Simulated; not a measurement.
# Te on Au(110): change of the work function, part 2 of 3

Aim: the work function of Au(110) at several coverages of Te (longbridge site), and the dipole that each adsorbate carries.

Plane-wave DFT, PBE, built-in PAW.

So far, work function, upper face (eV): step 2 (the clean slab) 4.99; step 3 (21 atoms, coverage 0.25 ML, cell 2x2) 4.93.

**4. The covered slab, k-mesh 4×5×1, coverage 0.5 ML**

System of this step: Te/Au(110). The cell holds 22 atoms: 20 Au and 2 Te. Cell: a = 8.160 Å, b = 5.770 Å, c = 25.962 Å, α = 90.0°, β = 90.0°, γ = 90.0°. Vacuum lies along c.

Another coverage, to see how the dipoles act on each other as their distance changes.

The input, input.yaml:

```yaml
crystal:
  lattice:
    - [8.16, 0.0, 0.0]
    - [0.0, 5.7699913344, 0.0]
    - [0.0, 0.0, 25.9622442327]
  atoms:
    - { symbol: Au, position: [0.0, 0.0, 0.3466572427] }
    - { symbol: Au, position: [0.25, 0.25, 0.4022186118] }
    - { symbol: Au, position: [0.0, 0.0, 0.461507443] }
    - { symbol: Au, position: [0.25, 0.25, 0.5226333043] }
    - { symbol: Au, position: [0.0, 0.0, 0.575203262] }
    - { symbol: Au, position: [0.0, 0.5, 0.3466572427] }
    - { symbol: Au, position: [0.25, 0.75, 0.4022186118] }
    - { symbol: Au, position: [0.0, 0.5, 0.461507443] }
    - { symbol: Au, position: [0.25, 0.75, 0.5226333043] }
    - { symbol: Au, position: [0.0, 0.5, 0.575203262] }
    - { symbol: Au, position: [0.5, 0.0, 0.3466572427] }
    - { symbol: Au, position: [0.75, 0.25, 0.4022186118] }
    - { symbol: Au, position: [0.5, 0.0, 0.461507443] }
    - { symbol: Au, position: [0.75, 0.25, 0.5226333043] }
    - { symbol: Au, position: [0.5, 0.0, 0.575203262] }
    - { symbol: Au, position: [0.5, 0.5, 0.3466572427] }
    - { symbol: Au, position: [0.75, 0.75, 0.4022186118] }
    - { symbol: Au, position: [0.5, 0.5, 0.461507443] }
    - { symbol: Au, position: [0.75, 0.75, 0.5226333043] }
    - { symbol: Au, position: [0.5, 0.5, 0.575203262] }
    - { symbol: Te, position: [0.25, 0.0, 0.6533427573] }
    - { symbol: Te, position: [0.75, 0.5, 0.6533427573] }
kpoints:
  mp_grid: { grid: [4, 5, 1] }
hamiltonian:
  xc: pbe
scf:
  occupations: { method: fermi_dirac, width: 0.1 }
  convergence: { dr2_threshold: 1.0e-08 }
efield:
  axis: 3
  dipole_correction: true
  ramp_position: 0.97
  ramp_width: 0.06
relax:
  f_tol: 0.02
  max_steps: 60
  constraints: [{ sites: [0, 1, 5, 6, 10, 11, 15, 16] }]
output:
  bader: true
  dos: { projected: true, e_range: [-8, 4] }
  write_potential: true
  write_density: true
  volumetric_format: npy
```

Command:

```console
$ dft run input.yaml --threads 4 --pin off --max-ram 12288MiB --backend cpu --events-out ev --progress --plain --runs-dir out
```

Run time: 9.2 min. Hardware: 4 threads of Arm Neoverse V1, shared host; peak memory 6.6 GiB; 36 min of CPU time.

Step by step:

```
step  energy less that of the first step (eV)  largest force component (eV/Å)
   1                                   0.0000                          1.4915
   2                                  -0.7087                          0.3086
   3                                  -0.7268                          0.2437
   4                                  -0.7410                          0.0255
   5                                  -0.7416                          0.0053
```

Forces are held to the 8 operations that the run works with; a distortion that breaks them can't arise in this run.

The atoms that moved most (Å):

| atom | dx | dy | dz | length |
| --- | --- | --- | --- | --- |
| Te22 | 0.000 | 0.000 | -0.288 | 0.288 |
| Te21 | 0.000 | 0.000 | -0.288 | 0.288 |
| Au15 | 0.055 | 0.000 | 0.120 | 0.132 |
| Au20 | -0.055 | 0.000 | 0.120 | 0.132 |
| Au5 | -0.055 | 0.000 | 0.120 | 0.132 |
| Au10 | 0.055 | 0.000 | 0.120 | 0.132 |
| Au19 | 0.000 | 0.034 | -0.048 | 0.059 |
| Au14 | 0.000 | -0.034 | -0.048 | 0.059 |

The relaxed structure:

```xyz
22
Lattice="8.1600 0.0000 0.0000 0.0000 5.7700 0.0000 0.0000 0.0000 25.9622" Properties=species:S:1:pos:R:3
Au    0.0000    0.0000    9.0000
Au    2.0400    1.4425   10.4425
Au    0.0406    0.0000   12.0142
Au    2.0400    1.4770   13.5208
Au   -0.0549    0.0000   15.0540
Au    0.0000    2.8850    9.0000
Au    2.0400    4.3275   10.4425
Au   -0.0406    2.8850   12.0142
Au    2.0400    4.2930   13.5208
Au    0.0549    2.8850   15.0540
Au    4.0800    0.0000    9.0000
Au    6.1200    1.4425   10.4425
Au    4.0394    0.0000   12.0142
Au    6.1200    1.4080   13.5208
Au    4.1349    0.0000   15.0540
Au    4.0800    2.8850    9.0000
Au    6.1200    4.3275   10.4425
Au    4.1206    2.8850   12.0142
Au    6.1200    4.3620   13.5208
Au    4.0251    2.8850   15.0540
Te    2.0400    0.0000   16.6746
Te    6.1200    2.8850   16.6746
```

Numbers from this step:

```
energy at zero smearing        : -276942.2255 eV
work function, upper face      : 4.917 eV
work function, lower face      : 4.987 eV
dipole along the normal        : 0.01829 e·Å
step between the vacuum levels : -0.07027 eV
```

The density of states has structure finer than the step of the table below, so its rows give means over 0.25 eV, whole bins alone (the curve runs from -8 to 1.98 eV). Peaks (eV: height): -4.750: 72.6, -4.390: 72.1, -4.060: 94.8, -3.880: 106, -3.490: 75.2, -3.130: 83.9, -2.140: 74.6.

Density of states against energy, zero at the Fermi level; means over each step:

```csv
energy (eV),density of states (states/eV a cell)
-7.75,2.65
-7.50,2.15
-7.25,2.13
-7.00,3.74
-6.75,9.96
-6.50,6.99
-6.25,23.2
-6.00,22.9
-5.75,33.7
-5.50,36.2
-5.25,34.9
-5.00,30.6
-4.75,53.3
-4.50,51.6
-4.25,43.6
-4.00,63.1
-3.75,44.6
-3.50,50.9
-3.25,46.1
-3.00,59.2
-2.75,49.7
-2.50,44.2
-2.25,56.0
-2.00,46.9
-1.75,34.4
-1.50,14.6
-1.25,10.4
-1.00,7.49
-0.75,10.3
-0.50,8.97
-0.25,10.1
0.00,8.17
0.25,6.18
0.50,9.45
0.75,11.7
1.00,2.40
1.25,5.88
1.50,9.08
1.75,8.37
```

Projected DOS per atom over height of the atomic layer and energy from the Fermi level. Layers: Au4 Au4 Au4 Au4 Au4 Te2 from below.

Ten even steps from '0' (0.02 states/eV) to '9' (3.88 states/eV), each cell a mean:
```
000001
000000
000001
000001
000003
000005
000002
111112
765321
955651
755661
745571
655561
556571
575561
253551
254530
135420
022200
011100
000000
000000
```
Columns: height of the atomic layer (Å) from 9 to 16.7 (not evenly spaced); rows upwards: energy from the Fermi level (eV) from -7.96 to 1.95.

The relaxation took 5 steps and lowered the energy by 0.74 eV; the largest force on the free atoms ends at 0.0053 eV/Å.

The covered face has 4.92 eV, -0.08 eV against the clean one; the bare back face has moved by -0.02 eV, a measure of how thin the slab is.

**5. Adsorbate added, k-mesh 7×10×1, coverage 1 ML**

System of this step: Te/Au(110). The cell holds 6 atoms: 5 Au and 1 Te. Cell: a = 4.080 Å, b = 2.885 Å, c = 25.962 Å, α = 90.0°, β = 90.0°, γ = 90.0°. Vacuum lies along c.

input.yaml, the sections that differ from step 4:

```yaml
crystal:
  lattice:
    - [4.08, 0.0, 0.0]
    - [0.0, 2.8849956672, 0.0]
    - [0.0, 0.0, 25.9622442327]
  atoms:
    - { symbol: Au, position: [0.0, 0.0, 0.3466572427] }
    - { symbol: Au, position: [0.5, 0.5, 0.4022186118] }
    - { symbol: Au, position: [0.0, 0.0, 0.461507443] }
    - { symbol: Au, position: [0.5, 0.5, 0.5226333043] }
    - { symbol: Au, position: [0.0, 0.0, 0.575203262] }
    - { symbol: Te, position: [0.5, 0.0, 0.6533427573] }
kpoints:
  mp_grid: { grid: [7, 10, 1] }
relax:
  f_tol: 0.02
  max_steps: 60
  constraints: [{ sites: [0, 1] }]
output:
  bader: true
  write_potential: true
  write_density: true
  volumetric_format: npy
# hamiltonian, scf, efield: as in step 4
```

The job ended after 64 s (4 threads; peak memory 0.84 GiB; 4.2 min of CPU time).

Step by step:

```csv
step,energy less that of the first step (eV),largest force component (eV/Å)
1,0.0000,0.6686
2,-0.0463,0.4246
3,-0.0630,0.1916
4,-0.0681,0.0278
5,-0.0682,0.0020
```

Forces are held to the 4 operations that the run works with; a distortion that breaks them can't arise in this run.

The atoms that moved most (Å):

```
atom     dx     dy      dz  length
 Au5  0.000  0.000   0.153   0.153
 Au3  0.000  0.000   0.059   0.059
 Au4  0.000  0.000  -0.053   0.053
 Te6  0.000  0.000   0.052   0.052
```

Final coordinates:

```xyz
6
Lattice="4.0800 0.0000 0.0000 0.0000 2.8850 0.0000 0.0000 0.0000 25.9622" Properties=species:S:1:pos:R:3
Au    0.0000    0.0000    9.0000
Au    2.0400    1.4425   10.4425
Au    0.0000    0.0000   12.0413
Au    2.0400    1.4425   13.5156
Au    0.0000    0.0000   15.0866
Te    2.0400    0.0000   17.0138
```

The relaxation took 5 steps and lowered the energy by 0.068 eV; the largest force on the free atoms ends at 0.0020 eV/Å.

The covered face has 4.45 eV, -0.54 eV against the clean one; the bare back face has moved by +0.05 eV, a measure of how thin the slab is.

**6. Work function against coverage**

This step: plane-wave DFT, PBE, built-in PAW; work function against coverage.

The runs are now put side by side.

This step gave:

```yaml
work_function_of_the_clean_face: 4.995 eV
largest_change_of_the_work_function: -0.5441 eV
```

The work function of the covered face by coverage:

```
coverage (adsorbates/nm²)  work function of the covered face (eV)
                     0.00                                    4.99
                     2.12                                    4.93
                     4.25                                    4.92
                     8.50                                    4.45
```

The dipole per adsorbate comes from the change of the cell's dipole. Coverage, by row:

```csv
coverage (1/nm²),coverage (ML),work function (eV),change (eV),"dipole per adsorbate, positive end outwards (debye)",mean height of the added atoms over the highest substrate atom (Å)
2.124,0.25,4.926,-0.06866,0.041,1.705
4.248,0.5,4.917,-0.07783,0.036,1.621
8.496,1,4.45,-0.5441,0.187,1.927
```

**7. The slab at 0.25 ML, atoms frozen**

This step: plane-wave DFT, PBE, built-in PAW.

System of this step: Te/Au(110). The cell holds 21 atoms: 20 Au and 1 Te. Its edges and angles: a = 8.160 Å, b = 5.770 Å, c = 25.962 Å, α = 90.0°, β = 90.0°, γ = 90.0°. Vacuum lies along c.

To see where the charge goes, the covered slab, the bare substrate and the adsorbate layer are each run at the same frozen positions and on the same grid.

The input, input.yaml:

```yaml
crystal:
  lattice:
    - [8.16, 0.0, 0.0]
    - [0.0, 5.7699913344, 0.0]
    - [0.0, 0.0, 25.9622442327]
  atoms:
    - { symbol: Au, position: [0.0, 0.0, 0.3466572427] }
    - { symbol: Au, position: [0.25, 0.25, 0.4022186118] }
    - { symbol: Au, position: [-0.0074209363, 0.0, 0.4630172772] }
    - { symbol: Au, position: [0.25, 0.2515640082, 0.5157536545] }
    - { symbol: Au, position: [0.0049877097, 0.0, 0.5801212712] }
    - { symbol: Au, position: [0.0, 0.5, 0.3466572427] }
    - { symbol: Au, position: [0.25, 0.75, 0.4022186118] }
    - { symbol: Au, position: [-0.0121531693, 0.5, 0.4629847404] }
    - { symbol: Au, position: [0.25, 0.7484359918, 0.5157536545] }
    - { symbol: Au, position: [0.0125906469, 0.5, 0.5765186962] }
    - { symbol: Au, position: [0.5, 0.0, 0.3466572427] }
    - { symbol: Au, position: [0.75, 0.25, 0.4022186118] }
    - { symbol: Au, position: [0.5074209363, 0.0, 0.4630172772] }
    - { symbol: Au, position: [0.75, 0.2472470775, 0.5285665838] }
    - { symbol: Au, position: [0.4950122903, 0.0, 0.5801212712] }
    - { symbol: Au, position: [0.5, 0.5, 0.3466572427] }
    - { symbol: Au, position: [0.75, 0.75, 0.4022186118] }
    - { symbol: Au, position: [0.5121531693, 0.5, 0.4629847404] }
    - { symbol: Au, position: [0.75, 0.7527529225, 0.5285665838] }
    - { symbol: Au, position: [0.4874093531, 0.5, 0.5765186962] }
    - { symbol: Te, position: [0.25, 0.0, 0.6457880223] }
kpoints:
  mp_grid: { grid: [4, 5, 1] }
hamiltonian:
  xc: pbe
scf:
  occupations: { method: fermi_dirac, width: 0.1 }
  convergence: { dr2_threshold: 1.0e-08 }
efield:
  axis: 3
  dipole_correction: true
  ramp_position: 0.97
  ramp_width: 0.06
output:
  write_potential: true
  write_density: true
  volumetric_format: npy
```

It took 2.3 min on 4 threads; peak memory 6 GiB.

This step gave:

| Quantity | Value |
| --- | --- |
| energy at zero smearing | -269961.8342 eV |
| work function, upper face | 4.926 eV |
| work function, lower face | 4.971 eV |
| dipole along the normal | 0.01162 e·Å |
| step between the vacuum levels | -0.04465 eV |

The work function of the upper face is 4.93 eV.

**8. The substrate of the 0.25 ML cell alone**

System of this step: Te/Au(110), substrate alone, atoms held. The cell holds 20 atoms: 20 Au. Cell: a = 8.160 Å, b = 5.770 Å, c = 25.962 Å, α = 90.0°, β = 90.0°, γ = 90.0°. Vacuum lies along c.

The second part, atoms unmoved.

Changes to input.yaml since step 7:

```diff
@@ -26,3 +26,2 @@
     - { symbol: Au, position: [0.4874093531, 0.5, 0.5765186962] }
-    - { symbol: Te, position: [0.25, 0.0, 0.6457880223] }
 kpoints:
```

Run time: 2.2 min. Hardware: 4 threads; peak memory 5.6 GiB.

Numbers from this step:

- energy at zero smearing: -262981.0809 eV
- work function, upper face: 4.953 eV
- dipole along the normal: 0.001532 e·Å

The work function of the upper face is 4.95 eV.

**9. The adsorbate layer of the 0.25 ML cell alone**

System of this step: Te/Au(110), adsorbate layer alone, atoms held. The cell holds 1 atom: 1 Te. Cell: a = 8.160 Å, b = 5.770 Å, c = 25.962 Å, α = 90.0°, β = 90.0°, γ = 90.0°. Vacuum lies along c.

The third part; a free layer of atoms may carry a moment, so spin is on.

input.yaml, the sections that differ from step 8:

```yaml
crystal:
  lattice:
    - [8.16, 0.0, 0.0]
    - [0.0, 5.7699913344, 0.0]
    - [0.0, 0.0, 25.9622442327]
  atoms:
    - { symbol: Te, position: [0.25, 0.0, 0.6457880223], spin: 1.0 }
magnetization:
  spin_polarized: true
# kpoints, hamiltonian, scf, efield, output: as in step 8
```

The job ended after 27 s (4 threads; peak memory 1.3 GiB).

This step gave:

| Item | Value |
| --- | --- |
| energy at zero smearing | -6977.5768 eV |
| total moment | 2.000 μB |
| site moments | 1.948 μB |
| work function, upper face | 5.274 eV |
| dipole along the normal | -4.00e-6 e·Å |

Site moment by atom:

```
atom  site moment (μB)
 Te1              1.95
```

The free layer carries a moment of 2.0 μB a cell.

**10. Where the charge went at 0.25 ML**

This step: plane-wave DFT, PBE, built-in PAW; density difference on adsorption.

The densities of the parts are taken from that of the whole and averaged over planes; the first moment of what is left gives the step in the potential.

This step gave:

```yaml
largest_charge_moved: -0.001318 e/Å²
potential_step_from_the_moved_charge: -0.03910 eV
```

The electron density difference oscillates, so the rows of the table below give means over windows of 1 Å about each position, cut where the curve ends. Its maxima inside the range that stand out by 2 % of the span (Å: e/Å³): 8.7: 1.4e-4, 9.2: 8.5e-5, 10.4: 1.8e-4, 11.7: 1.5e-4, 12.4: 4.1e-4, 13.1: 0.00103, 13.7: 6.6e-4, 15.1: 3.2e-4, 16.3: 0.00241, 17.5: 4.0e-4. Its minima: 8.2: -1.8e-4, 8.9: -2.8e-5, 10.1: -6.4e-5, 11.3: -3.1e-4, 12.0: -2.2e-4, 12.5: 2.6e-4, 13.6: 5.6e-4, 14.7: -0.00234, 15.6: -0.00141, 17.0: -5.2e-5, 18.2: -6.0e-4.

Planar mean, whole system less its parts. Table of electron density difference by z; means over each step:

z (Å), electron density difference (e/Å³) and a bar from the least value:
```
        3    0.00000 ###############
        4    0.00000 ###############
        5    0.00000 ###############
        6    0.00001 ################
        7    0.00002 ################
        8   -0.00009 ##############
        9    0.00005 ################
       10    0.00003 ################
       11   -0.00014 #############
       12    0.00008 #################
       13    0.00065 ########################
       14   -0.00054 ########
       15   -0.00112 
       16    0.00106 ##############################
       17    0.00059 ########################
       18   -0.00035 ###########
       19   -0.00022 ############
       20   -0.00003 ###############
       21    0.00000 ###############
       22    0.00000 ###############
```

(Part 2 of 3 ends here.)

[Logs are printed without paths, hosts, clocks, repeated set-up lines and the standing remarks that a program may print on its own settings, such as how far it seeks lower states.]

[Hosts, paths, dates, database ids (printed as entryN), source tags and the programs' standing remarks are cut or masked in the printed files.]

[Maps of the electrostatic potential energy from the program leave out the sawtooth potential of an applied field or a dipole correction, so their vacuum need not be flat; planar profiles and work functions include it.]
